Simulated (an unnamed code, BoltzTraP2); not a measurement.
## KSrH3 (invented, perovskite type): band edges, effective masses and transport

Aim: where do the bands of KSrH3 (invented, perovskite type) have their extrema, how heavy are electrons and holes, and what Seebeck coefficient follows?

Program: the unnamed code. Level of theory: DFT PBE, scalar-relativistic, plane waves, PAW. Results are calculated unless marked as measured.

## 1. Starting point

It takes space group Pm-3m (No. 221, cubic). The conventional cell has a = 5.160 Å, b = 5.160 Å, c = 5.160 Å, α = 90.00°, β = 90.00°, γ = 90.00°. Nearest to K lie 12 H at 3.65 Å. Nearest to Sr lie 6 H at 2.58 Å. Nearest to H lie 2 Sr at 2.58 Å. Farther neighbours are not listed.

## 2. A first look on a coarse mesh

A cheap first run: it tells metal from semiconductor and sets the mesh and the occupations of what follows.

Contents of input.yaml:

```yaml
crystal:
  lattice:
    - [5.16, 0.0, 0.0]
    - [0.0, 5.16, 0.0]
    - [0.0, 0.0, 5.16]
  atoms:
    - { symbol: K, position: [0.0, 0.0, 0.0] }
    - { symbol: Sr, position: [0.5, 0.5, 0.5] }
    - { symbol: H, position: [0.5, 0.5, 0.0] }
    - { symbol: H, position: [0.5, 0.0, 0.5] }
    - { symbol: H, position: [0.0, 0.5, 0.5] }
kpoints:
  mp_grid: { grid: [4, 4, 4] }
hamiltonian:
  xc: pbe
scf:
  occupations: { method: gaussian, width: 0.1 }
output:
  forces: true
  stress: true
  eigenvalues: true
```

Started as:

```console
$ dft run input.yaml --threads 4 --pin off --max-ram 9216MiB --backend cpu --events-out ev --progress --plain --runs-dir out
```

Numbers of over 12 decimals in the logs are rounded to 6 here.

The program printed:

```text
Engine: dft, x86_64-unknown-linux-gnu
Pseudopotentials: kind: paw
Pseudopotential: K, paw, valence charge 9, recommended cutoff 420 eV (normal), K.paw
Pseudopotential: Sr, paw, valence charge 10, recommended cutoff 420 eV (normal), Sr.paw
Pseudopotential: H, paw, valence charge 1, recommended cutoff 420 eV (normal), H.paw
Functional definition: PBE
  parameter kappa = 0.804
  parameter beta = 0.066725
  exchange = pbe_x(kappa = kappa, mu = beta*pi^2/3)
  correlation = pbe_c(beta = beta)
Crystal: 5 atoms, lattice volume = 137.388 Å³
Basis set: ecut = 420 eV, 2721 PW (Γ), exchange–correlation on 72×72×72 points (8 copies of the dense FFT grid, shifted against one another)
Bands: 16, of which v1, the nominal top of the filled ones, is band 11 counted from 1 (10 counted from 0)
Symmetry: 48 space group operations
Space group: Pm-3m (ITA 221), of the structure as read, at distance tolerance 5.2e-5 Å
k-points: 10 of 64
Non-local potential: K, projectors of the file, l = 0: 3, l = 1: 2, l = 2: 2
Non-local potential: Sr, projectors of the file, l = 0: 3, l = 1: 2, l = 2: 2
Non-local potential: H, projectors of the file, l = 0: 2, l = 1: 1
PAW form: soft (Blöchl's): semilocal exchange-correlation on the pseudo side does not see the compensation charge
PAW one-centre angular grid: K, 110 points (default); XC on 64 Gauss nodes
PAW one-centre angular grid: Sr, 110 points (default); XC on 64 Gauss nodes
PAW one-centre angular grid: H, 110 points (default); XC on 64 Gauss nodes
Initial density: superposition of atomic densities (neutral atoms: chi_scale 0, normalization atom), corrected by the library's trained network
Initial wavefunctions: pseudopotential atomic-orbital guess
Functional: x = pbe(κ = 0.804, μ = 0.219515), c = pbe(β = 0.066725)
SCF iter   1: F=—  HF=-5130.848746 eV  |F-HF|=—  |Δ(HF+E_count)|=         —  Δρ=1.32e-3  dr2=3.20e-3  ethr=1.77e-3  ⟨swp⟩=7.6  Hψ=1020  notcnv=0
preconditioner: auto → Resta (q_TF=auto, 2.010 Å⁻¹)  ε∞=3.0  [insulator: Δε(μ)=2.860 eV  Ē_g=5.552 eV  σ=0.100 eV  W_gap=1.00  n_scr=18 (ndim 8)  ℏωp=7.8 eV  f_vac=0.023  D(μ)=0.00/eV (n_scr^D=0)  ε∞_Penn≈3.0]
SCF iter   2: F=—  HF=-5130.848331 eV  |F-HF|=—  |Δ(HF+E_count)|=   4.15e-4  Δρ=4.63e-4  dr2=6.18e-4  ethr=1.46e-5  ⟨swp⟩=2.7  Hψ=357  notcnv=0
SCF iter   3: F=—  HF=-5130.848289 eV  |F-HF|=—  |Δ(HF+E_count)|=   4.18e-5  Δρ=1.14e-4  dr2=5.55e-5  ethr=2.81e-6  ⟨swp⟩=2.0  Hψ=181  notcnv=0
SCF iter   4: F=—  HF=-5130.848225 eV  |F-HF|=—  |Δ(HF+E_count)|=   6.38e-5  Δρ=3.49e-5  dr2=3.15e-6  ethr=2.52e-7  ⟨swp⟩=2.4  Hψ=203  notcnv=0
iter 5 did not close the SCF: its close was put off for the readings that it lacked (scf_convergence_deferred on its scf_iter line)
SCF iter   5: F=-5130.848225 eV  HF=-5130.848225 eV  |F-HF|=6.81e-8  |Δ(HF+E_count)|=   4.11e-7  Δρ=6.66e-6  dr2=5.27e-8  ethr=1.43e-8  ⟨swp⟩=2.2  Hψ=194  notcnv=0
SCF iter   6: F=-5130.848225 eV  HF=-5130.848225 eV  |F-HF|=1.68e-9  |Δ(HF+E_count)|=   8.28e-8  Δρ=1.01e-6  dr2=1.02e-9  ethr=2.40e-10  ⟨swp⟩=8.1  Hψ=970  notcnv=0
SCF 1 converged in 6 iterations: F = -5130.848225 eV  dr2 = 1.02e-9
  greatest PAW one-centre occupation: 0.987 electrons in one spin orbital (limit 2), on the K atom at site 0 (counted from 0), in its partial waves of l = 0
SCF converged after 6 iterations
Free energy (F): -5130.848225 eV
Harris-Foulkes:  -5130.848225 eV  (|F-HF|=1.68e-9)
Internal energy: -5130.848225 eV  (E = F + TS)
E sigma→0 (E₀):  -5130.848225 eV
Fermi energy:    1.737122 eV
--- Per-component energies (eV) ---
  E_band       = -296.710427
  E_kinetic    = 532.872506
  E_local      = -1550.870411  (includes V_loc(G=0)·N_el)
  E_nonlocal   = 218.164234
  E_hartree    = 466.138646
  E_xc         = -332.937317
  E_vxc        = -358.239824  (∫ρ·V_xc dr)
  E_paw        = -3477.559946  (= ΣΔE_a)
  E_vpaw       = -70.911501  (= ΣTr[D̂ρ^β])
  E_aug_tail   = -0.003333  (compensation charges beyond the density's cutoff)
  E_ewald      = -986.652603
  E_smearing   = -0.000000  (= −TS)
  E_closure    = -0.000000  (closes the sum)
  Σ components = -5130.848225   (vs F -5130.848225, Δ=0.00e0)
--- Forces (eV/Å), atoms counted from 1 ---
  atom   1  K     -0.00000000     0.00000000     0.00000000
  atom   2  Sr     0.00000000    -0.00000000    -0.00000000
  atom   3  H      0.00000000     0.00000000     0.00000000
  atom   4  H      0.00000000    -0.00000000     0.00000000
  atom   5  H      0.00000000     0.00000000     0.00000000
  max |Σ_I F_I| component: 1.12e-30 eV/Å
--- Stress (GPa, compression-positive) ---
       -3.025673       0.000000       0.000000
        0.000000      -3.025673       0.000000
        0.000000       0.000000      -3.025673
  P = ⅓ Tr σ = -3.0257 GPa (-30.257 kbar)
--- Band table (eV; the first three rows and the last of 10) ---
  k-point 0: bands = [... 7 lower, -13.0576, -1.7273, 0.0190, 0.0190, 6.2584, 6.3096, 6.3096, 6.3096, ... 1 higher]
  k-point 1: bands = [... 7 lower, -13.0574, -1.4335, 0.0342, 0.0733, 5.0763, 5.7769, 5.7769, 6.3833, ... 1 higher]
  k-point 2: bands = [... 7 lower, -13.0572, -1.0267, -0.0782, 0.1302, 4.9309, 5.5022, 5.5022, 5.9331, ... 1 higher]
  k-point 9: bands = [... 7 lower, -13.0675, 0.3256, 0.3256, 0.3256, 3.9668, 3.9668, 3.9668, 5.2476, ... 1 higher]
```

Run time: 0.29 s. Hardware: 4 threads of AMD EPYC 9R45, shared host; peak memory 0.38 GiB; 0.82 s of CPU time.

A gap read on the k-mesh alone can miss the band edges.

Numbers from this step:

```
free energy                         : -5130.8482 eV
pressure                            : -3.026 GPa
energy per atom                     : -1026.1696 eV
volume per atom                     : 27.48 Å³
VBM k                               : -0.5, -0.5, -0.5
CBM k                               : 0, -0.5, -0.5
gap on the ground-state mesh        : 2.823 eV
direct gap on the ground-state mesh : 2.912 eV
```

The cell starts stretched (-3.0 GPa), and the mesh shows a gap of 2.82 eV.

## 3. Relaxing the structure

Band edges move by tens of meV for each per cent of volume, so cell and ions are relaxed before anything is read from the bands.

input.yaml, the sections that differ from step 2:

```yaml
kpoints:
  mp_grid: { grid: [6, 6, 6] }
scf:
  occupations: { method: gaussian, width: 0.02 }
output:
  forces: true
  stress: true
  eigenvalues: true
  write_density: true
  write_potential: true
  elf: true
  volumetric_format: npy
relax:
  adjacent_minimum: "off"
  f_tol: 0.005
  max_steps: 80
  cell: { stress_tol: 0.05 }
# crystal, hamiltonian: as in step 2
```

The program printed:

```text
[...]
Crystal: 5 atoms, lattice volume = 137.388 Å³
Basis set: ecut = 420 eV, 2721 PW (Γ), exchange–correlation on 72×72×72 points (8 copies of the dense FFT grid, shifted against one another)
Bands: 16, of which v1, the nominal top of the filled ones, is band 11 counted from 1 (10 counted from 0)
Symmetry: 48 space group operations
[...]
k-points: 20 of 216
[...]
SCF iter   1: F=—  HF=-5130.848387 eV  |F-HF|=—  |Δ(HF+E_count)|=         —  Δρ=1.29e-3  dr2=3.13e-3  ethr=1.77e-3  ⟨swp⟩=9.2  Hψ=2245  notcnv=0
[...]
SCF iter   6: F=-5130.848316 eV  HF=-5130.848316 eV  |F-HF|=1.10e-9  |Δ(HF+E_count)|=   7.79e-8  Δρ=8.15e-7  dr2=6.93e-10  ethr=1.72e-10  ⟨swp⟩=12.6  Hψ=2467  notcnv=0
SCF 1 converged in 6 iterations: F = -5130.848316 eV  dr2 = 6.93e-10
[...]
relax step   1: F+E_penalty+E_count = -5130.84831597 eV  Δ(F+E_penalty+E_count) = +0.000e0 eV  max|allowed force component| = 7.355e-29 eV/Å  Δτ_max = 0.0000 Å  P = -3.026 GPa  Ω = 137.388 Å³  (6 SCF iters, dr2 threshold 1.00e-7 eV, accepted)
Crystal: 5 atoms, lattice volume = 120.299 Å³
Basis set: ecut = 420 eV, 2373 PW (Γ), exchange–correlation on 72×72×72 points (8 copies of the dense FFT grid, shifted against one another)
[...]
iter 1 solved again at ethr=2.69e-4 eV; its pass at ethr=3.10e-3 eV (dr2=5.92e-2 eV) is discarded
[...]
SCF iter   6: F=-5131.108512 eV  HF=-5131.108512 eV  |F-HF|=2.34e-8  |Δ(HF+E_count)|=   7.68e-7  Δρ=5.46e-6  dr2=2.74e-8  ethr=2.22e-9  ⟨swp⟩=7.4  Hψ=2079  notcnv=0
SCF 2 converged in 6 iterations: F = -5131.108512 eV  dr2 = 2.74e-8
relax step   2: F+E_penalty+E_count = -5131.10851156 eV  Δ(F+E_penalty+E_count) = -2.602e-1 eV  max|allowed force component| = 2.878e-30 eV/Å  Δτ_max = 0.0000 Å  P = -1.604 GPa  Ω = 120.299 Å³  energy of the carried Pulay correction = +4.229e-3 eV  (6 SCF iters, dr2 threshold 5.00e-7 eV, accepted)
Crystal: 5 atoms, lattice volume = 105.555 Å³
Basis set: ecut = 420 eV, 2103 PW (Γ), exchange–correlation on 72×72×72 points (8 copies of the dense FFT grid, shifted against one another)
[...]
SCF iter   5: F=-5131.161497 eV  HF=-5131.161497 eV  |F-HF|=1.94e-7  |Δ(HF+E_count)|=   5.47e-6  Δρ=1.40e-5  dr2=1.26e-7  ethr=2.27e-9  ⟨swp⟩=13.9  Hψ=3003  notcnv=0
SCF 3 converged in 5 iterations: F = -5131.161497 eV  dr2 = 1.26e-7
relax step   3: F+E_penalty+E_count = -5131.16149690 eV  Δ(F+E_penalty+E_count) = -5.299e-2 eV  max|allowed force component| = 4.470e-31 eV/Å  Δτ_max = 0.0000 Å  P = +0.792 GPa  Ω = 105.555 Å³  energy of the carried Pulay correction = +8.358e-3 eV  (5 SCF iters, dr2 threshold 5.00e-7 eV, accepted)
[...]
relax step   4: F+E_penalty+E_count = -5131.16946091 eV  Δ(F+E_penalty+E_count) = -7.964e-3 eV  max|allowed force component| = 2.611e-30 eV/Å  Δτ_max = 0.0000 Å  P = -0.097 GPa  Ω = 110.012 Å³  energy of the carried Pulay correction = +7.058e-3 eV  (5 SCF iters, dr2 threshold 5.00e-7 eV, accepted)
[...]
relax step   5: F+E_penalty+E_count = -5131.16976767 eV  Δ(F+E_penalty+E_count) = -3.068e-4 eV  max|allowed force component| = 3.351e-30 eV/Å  Δτ_max = 0.0000 Å  P = -0.005 GPa  Ω = 109.506 Å³  energy of the carried Pulay correction = +7.203e-3 eV  (4 SCF iters, dr2 threshold 2.37e-8 eV, accepted)
Basis set: ecut = 420 eV, 2103 PW (Γ), exchange–correlation on 64×64×64 points (8 copies of the dense FFT grid, shifted against one another)
[...]
SCF iter   5: F=-5131.165450 eV  HF=-5131.165450 eV  |F-HF|=2.55e-11  |Δ(HF+E_count)|=  2.29e-10  Δρ=7.03e-8  dr2=6.24e-12  ethr=1.00e-12  ⟨swp⟩=7.6  Hψ=1706  notcnv=0
SCF 6 converged in 5 iterations: F = -5131.165450 eV  dr2 = 6.24e-12
relax step   6: F+E_penalty+E_count = -5131.16545006 eV  Δ(F+E_penalty+E_count) = +4.318e-3 eV  max|allowed force component| = 4.602e-30 eV/Å  Δτ_max = 0.0000 Å  P = -0.038 GPa  Ω = 109.506 Å³  stress off target by 3.80e-2 GPa  SCF on the basis re-selected at this cell (its energy is not comparable with the rows above)  (5 SCF iters)
basis re-selected at this cell: Δ(F+E_penalty+E_count) = +4.318e-3 eV, ΔP = -0.033 GPa vs the last step (what re-selecting the basis moved, of the pressure what is left beyond the Pulay correction that the steps carried, after the strain that the cell walked since its last selection, with what the two solves' SCF thresholds leave and, on support functions, any second-order correction that the steps lacked; it is no measure of the basis error at this ecutwfc). The dense FFT grid was sized anew with the basis: this SCF ran on 32×32×32 points, the steps before it on 36×36×36, so part of this shift can come from that change (see relax.cell in the input reference). [rest of the remark cut]
SCF converged after 5 iterations
Free energy (F): -5131.165450 eV
[...]
Internal energy: -5131.165450 eV  (E = F + TS)
E sigma→0 (E₀):  -5131.165450 eV
Fermi energy:    2.900094 eV
[...]
--- Stress (GPa, compression-positive) ---
       -0.038009       0.000000       0.000000
        0.000000      -0.038009       0.000000
        0.000000       0.000000      -0.038009
  P = ⅓ Tr σ = -0.0380 GPa (-0.380 kbar)
--- Band table (eV; the first three rows and the last of 20) ---
  k-point 0: bands = [... 7 lower, -11.5272, -1.0118, 0.8839, 0.8839, 7.9446, 7.9446, 7.9446, 8.3698, ... 1 higher]
  k-point 1: bands = [... 7 lower, -11.5273, -0.8344, 0.9220, 0.9522, 7.2741, 7.6211, 7.6211, 8.0482, ... 1 higher]
  k-point 2: bands = [... 7 lower, -11.5275, -0.4207, 1.0021, 1.0373, 6.6772, 7.1978, 7.1978, 7.4520, ... 1 higher]
  k-point 19: bands = [... 7 lower, -11.5535, 1.5332, 1.5332, 1.5332, 5.2056, 5.2056, 5.2056, 7.5201, ... 1 higher]
--- Relaxed structure (5 steps of the walk, 5 accepted, 1 SCFs on fresh bases) ---
  F+E_penalty+E_count = -5131.16545006 eV   max|allowed force component| = 4.602e-30 eV/Å   (the final SCF, on the basis selected at the relaxed cell)
  cell:  # Å, volume = 109.5062 Å³
    - [4.784239, 0, 0]
    - [0, 4.784239, 0.0]
    - [0, 0.0, 4.784239]
  atoms:
    - { symbol: K, position: [0, 0, 0] }
    - { symbol: Sr, position: [0.5, 0.5, 0.5] }
    - { symbol: H, position: [0.5, 0.5, 0] }
    - { symbol: H, position: [0.5, 0, 0.5] }
    - { symbol: H, position: [0, 0.5, 0.5] }
```

It took 2.1 s on 4 threads; peak memory 0.46 GiB; 7.2 s of CPU time.

The steps of the relaxation:

```
step  energy less that of the first step (eV)  largest force component (eV/Å)  pressure (GPa)  volume (Å³)
   1                                   0.0000                          0.0000           -3.03       137.39
   2                                  -0.2602                          0.0000           -1.60       120.30
   3                                  -0.3132                          0.0000            0.79       105.56
   4                                  -0.3211                          0.0000           -0.10       110.01
   5                                  -0.3215                          0.0000            0.00       109.51
  6*                                  -0.3171                          0.0000           -0.04       109.51
```

Relaxation steps marked * repeat the geometry before them on a plane-wave basis chosen anew for their cell, so energy and pressure can jump there.

The run keeps the 48 symmetry operations that it works with, so distortions that break them were not tested.

```
conventional cell, symmetrised  before  after   change
                         a (Å)   5.160  4.784   -7.3 %
                         b (Å)   5.160  4.784   -7.3 %
                         c (Å)   5.160  4.784   -7.3 %
              volume (Å³/atom)   27.48  21.90  -20.3 %
```

The relaxed structure:

```cif
data_structure
_symmetry_space_group_name_H-M 'P 1'
_symmetry_Int_Tables_number 1
_cell_length_a 4.7842
_cell_length_b 4.7842
_cell_length_c 4.7842
_cell_angle_alpha 90.000
_cell_angle_beta 90.000
_cell_angle_gamma 90.000
_cell_volume 109.51
loop_
_atom_site_label
_atom_site_type_symbol
_atom_site_fract_x
_atom_site_fract_y
_atom_site_fract_z
_atom_site_occupancy
K1 K 0.00000 0.00000 0.00000 1
Sr2 Sr 0.50000 0.50000 0.50000 1
H3 H 0.50000 0.50000 0.00000 1
H4 H 0.50000 0.00000 0.50000 1
H5 H 0.00000 0.50000 0.50000 1
```

This step gave:

```
free energy                         : -5131.1655 eV
pressure                            : -0.03801 GPa
energy per atom                     : -1026.2331 eV
volume per atom                     : 21.90 Å³
gap on the ground-state mesh        : 2.734 eV
direct gap on the ground-state mesh : 2.808 eV
```

Valence density in the ac plane at fractional y = 0.500, with atoms of Sr and H within 0.2 Å of it. It is the smooth field of the valence electrons, not physical close to the nuclei.

Values in e/Å³, 14 rows by 14 columns, each cell a mean:
```
0.0 0.0 0.0 0.0 0.1 0.3 0.7 0.9 0.5 0.2 0.1 0.0 0.0 0.0
0.0 0.0 0.0 0.0 0.1 0.2 0.3 0.4 0.2 0.1 0.1 0.0 0.0 0.0
0.0 0.0 0.0 0.0 0.1 0.1 0.2 0.2 0.1 0.1 0.0 0.0 0.0 0.0
0.1 0.1 0.0 0.0 0.1 0.2 0.4 0.4 0.3 0.1 0.1 0.0 0.1 0.1
0.2 0.2 0.1 0.1 0.2 0.7 1.4 1.6 1.1 0.5 0.1 0.1 0.1 0.2
0.6 0.4 0.2 0.2 0.5 1.6 2.5 2.5 2.2 1.1 0.3 0.1 0.2 0.5
1.4 0.6 0.3 0.2 0.8 2.2 2.3 1.6 2.5 1.6 0.4 0.2 0.4 0.9
0.9 0.5 0.2 0.2 0.7 1.9 2.5 2.3 2.5 1.4 0.4 0.2 0.3 0.7
0.3 0.2 0.1 0.1 0.3 1.1 1.9 2.2 1.6 0.7 0.2 0.1 0.2 0.3
0.1 0.1 0.1 0.1 0.1 0.3 0.7 0.8 0.5 0.2 0.1 0.1 0.1 0.1
0.0 0.0 0.0 0.0 0.1 0.1 0.2 0.2 0.2 0.1 0.0 0.0 0.0 0.0
0.0 0.0 0.0 0.0 0.1 0.1 0.2 0.3 0.2 0.1 0.0 0.0 0.0 0.0
0.0 0.0 0.0 0.0 0.1 0.2 0.5 0.6 0.4 0.2 0.1 0.0 0.0 0.0
0.0 0.0 0.0 0.0 0.1 0.3 0.9 1.4 0.6 0.2 0.1 0.0 0.0 0.0
```
Columns run along a (4.8 Å), rows up along c (4.8 Å). Atoms in or near the plane, at fractional coordinates: Sr at (0.50, 0.50), H at (0.50, 0.00), H at (0.00, 0.50).

Electrostatic potential energy in the ac plane at fractional y = 0.500, with atoms of Sr and H within 0.2 Å of it. With pseudopotentials it is smooth inside the atoms' cores, unlike the true potential.

Values in eV, 14 rows by 14 columns, each cell a mean:
```
   6    6    6    7    7    5   -9  -22   -1    6    7    7    6    6
   6    6    6    6    6    6    4    2    4    6    6    6    6    6
   7    7    6    6    5    4    3    2    3    4    5    6    6    7
   7    7    6    4    2   -1   -4   -5   -3    0    3    5    6    7
   6    6    5    3   -3  -13  -31  -39  -24   -8    0    4    6    6
  -8    2    5    1   -9  -41  -90 -101  -71  -24   -3    3    4   -1
 -41   -8    4    0  -14  -65 -112 -112 -101  -39   -5    2    2  -22
 -22   -2    4    1  -11  -54 -107 -112  -90  -31   -4    3    4   -9
   4    5    5    2   -5  -22  -54  -65  -41  -13   -1    4    6    5
   7    7    6    4    0   -5  -11  -14   -9   -3    2    5    6    7
   7    7    6    5    4    2    1    0    1    3    4    6    6    7
   6    6    6    6    6    5    4    4    5    5    6    6    6    6
   6    6    6    7    7    5   -2   -8    2    6    7    7    6    6
   6    6    6    7    7    4  -22  -41   -8    6    7    7    6    6
```
Columns run along a (4.8 Å; values clipped at the 3rd and 97th percentile), rows up along c (4.8 Å). Atoms in or near the plane, at fractional coordinates: Sr at (0.50, 0.50), H at (0.50, 0.00), H at (0.00, 0.50).

ELF in the ac plane at fractional y = 0.500, with atoms of Sr and H within 0.2 Å of it. It is the smooth field of the valence electrons, not physical close to the nuclei.

Values in units of 1e-1, 14 rows by 14 columns, each cell a mean:
```
 0.2  0.4  1.4  6.1  9.5  9.9  9.9  9.9  9.9  9.9  8.7  3.6  0.7  0.3
 0.9  0.6  0.7  2.6  6.5  8.3  8.9  9.0  8.7  7.9  4.9  1.4  0.6  0.7
 4.6  2.6  0.8  0.6  1.3  2.3  3.0  3.2  2.8  2.0  0.9  0.5  1.4  3.6
 9.3  7.6  2.9  0.4  0.6  2.2  3.9  4.4  3.3  1.4  0.4  0.9  4.9  8.7
10.0  9.6  5.5  0.8  3.1  7.0  8.3  8.4  8.0  5.7  1.4  2.0  7.9  9.9
 9.9  9.9  6.7  1.4  5.8  8.4  7.2  6.0  8.0  8.0  3.3  2.8  8.7  9.9
 9.9  9.9  7.1  1.9  6.9  8.2  3.5  0.9  6.0  8.4  4.4  3.2  9.0  9.9
 9.9  9.9  6.9  1.7  6.5  8.3  5.7  3.5  7.2  8.3  3.9  3.0  8.9  9.9
 9.9  9.8  6.1  1.0  4.3  7.9  8.3  8.2  8.4  7.0  2.2  2.3  8.3  9.9
 9.8  8.8  4.1  0.5  1.4  4.3  6.5  6.9  5.8  3.1  0.6  1.3  6.5  9.5
 7.2  4.7  1.4  0.3  0.5  1.0  1.7  1.9  1.4  0.8  0.4  0.6  2.6  6.1
 1.8  1.0  0.6  1.4  4.1  6.1  6.9  7.1  6.7  5.5  2.9  0.8  0.7  1.4
 0.4  0.4  1.0  4.7  8.8  9.8  9.9  9.9  9.9  9.6  7.6  2.6  0.6  0.4
 0.2  0.4  1.8  7.2  9.8  9.9  9.9  9.9  9.9 10.0  9.3  4.6  0.9  0.2
```
Columns run along a (4.8 Å), rows up along c (4.8 Å). Atoms in or near the plane, at fractional coordinates: Sr at (0.50, 0.50), H at (0.50, 0.00), H at (0.00, 0.50).

## 4. Relaxation

This relaxation starts from the cell in which the run before ended, with a plane-wave basis chosen for that cell.

Changes to input.yaml since step 3:

```diff
@@ -2,5 +2,5 @@
   lattice:
-    - [5.16, 0.0, 0.0]
-    - [0.0, 5.16, 0.0]
-    - [0.0, 0.0, 5.16]
+    - [4.7842393577, 0.0, 0.0]
+    - [0.0, 4.7842393577, 0.0]
+    - [0.0, 0.0, 4.7842393577]
   atoms:
```

The program printed:

```text
[...]
Crystal: 5 atoms, lattice volume = 109.506 Å³
Basis set: ecut = 420 eV, 2103 PW (Γ), exchange–correlation on 64×64×64 points (8 copies of the dense FFT grid, shifted against one another)
Bands: 16, of which v1, the nominal top of the filled ones, is band 11 counted from 1 (10 counted from 0)
Symmetry: 48 space group operations
[...]
k-points: 20 of 216
[...]
--- Relaxed structure (1 steps of the walk, 1 accepted, 1 SCFs on fresh bases) ---
[...]
cell:  # Å, volume = 109.5062 Å³
    - [4.7842393577, 0.0, 0.0]
    - [0.0, 4.7842393577, 0.0]
    - [0.0, 0.0, 4.7842393577]
  atoms:
    - { symbol: K, position: [0.0, 0.0, 0.0] }
    - { symbol: Sr, position: [0.5, 0.5, 0.5] }
    - { symbol: H, position: [0.5, 0.5, 0.0] }
    - { symbol: H, position: [0.5, 0.0, 0.5] }
    - { symbol: H, position: [0.0, 0.5, 0.5] }
[key lines of the parts left out:]
SCF converged after 4 iterations
Free energy (F): -5131.165450 eV
Fermi energy:    2.900095 eV
P = ⅓ Tr σ = -0.0380 GPa (-0.380 kbar)
```

It took 0.68 s on 4 threads; peak memory 0.42 GiB.

Little changed from the start: no atom moved by 0.005 Å and no cell edge by 0.1 %.

(Continued in part 2 of 3.)

[Launcher and loader lines and one remark on files are left out of these logs.]

[Logs are printed without paths, hosts, clocks, repeated set-up lines and the standing remarks that a program may print on its own settings, such as how far it seeks lower states.]

[Hosts, paths, dates, database ids (printed as entryN), source tags and the programs' standing remarks are cut or masked in the printed files.]
